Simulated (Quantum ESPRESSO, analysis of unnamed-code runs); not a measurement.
Some values are withheld and marked by numbers in brackets.

### Vibrations at B_Si-H in Si (Fd-3m) from displaced atoms (Quantum ESPRESSO)

The cell holds 65 atoms: 63 Si, 1 B and 1 H. Its edges and angles: a = 10.938 Å, b = 10.938 Å, c = 10.938 Å, α = 90.0°, β = 90.0°, γ = 90.0°. It derives from Si. Nearest the centre at fractional (0.438, 0.438, 0.562): H65 at 0.16 Å, Si16 at 1.47 Å, B57 at 1.49 Å, Si23 at 2.82 Å, Si38 at 2.82 Å, Si61 at 2.82 Å, Si42 at 3.05 Å, Si27 at 3.05 Å.

| Property | Result |
| --- | --- |
| method | Quantum ESPRESSO plane-wave DFT, PBE, PseudoDojo 0.4.1 SR PBE standard potentials; relaxation of all atoms of a defect supercell at fixed charge in a uniform background (and 2 further levels or steps) |
| program | Quantum ESPRESSO 7.5 and analysis of the unnamed code runs 0.2.0 |
| settings of one run | cutoff 1034.03 eV, 136 bands, potential files B: B.upf, Si: Si.upf, H: H.upf, valence B: 3.0, Si: 4.0, H: 1.0 e, potential kinds B: nc, Si: nc, H: nc |
| cost | 37 runs, 60 min in all on 4 MPI ranks of Arm Neoverse V2, shared host (the runs of this entry) |
| notes | Limits: harmonic modes at zero temperature, one cell at the zone centre, and PBE’s own bond lengths, which move frequencies by a few per cent; hydrogen in a bridge or a short hydrogen bond is strongly anharmonic, and modes on the outer displaced atoms depend on the cut. |
| atoms displaced | 6 |
| highest modes | [1] |
| highest mode lies on | [2] |

Fill in the bracketed values.

[1] highest modes (Si63BH (B_Si-H)): 1868, 641, 639, 540 cm⁻¹. The highest mode lies at 1868 cm⁻¹, with a share of 0.98 on H65.
[2] highest mode lies on (Si63BH (B_Si-H)): H65, share 0.98. The highest mode lies at 1868 cm⁻¹, with a share of 0.98 on H65.

[Hosts, paths, dates, database ids (printed as entryN), source tags and the programs' standing remarks are cut or masked in the printed files.]
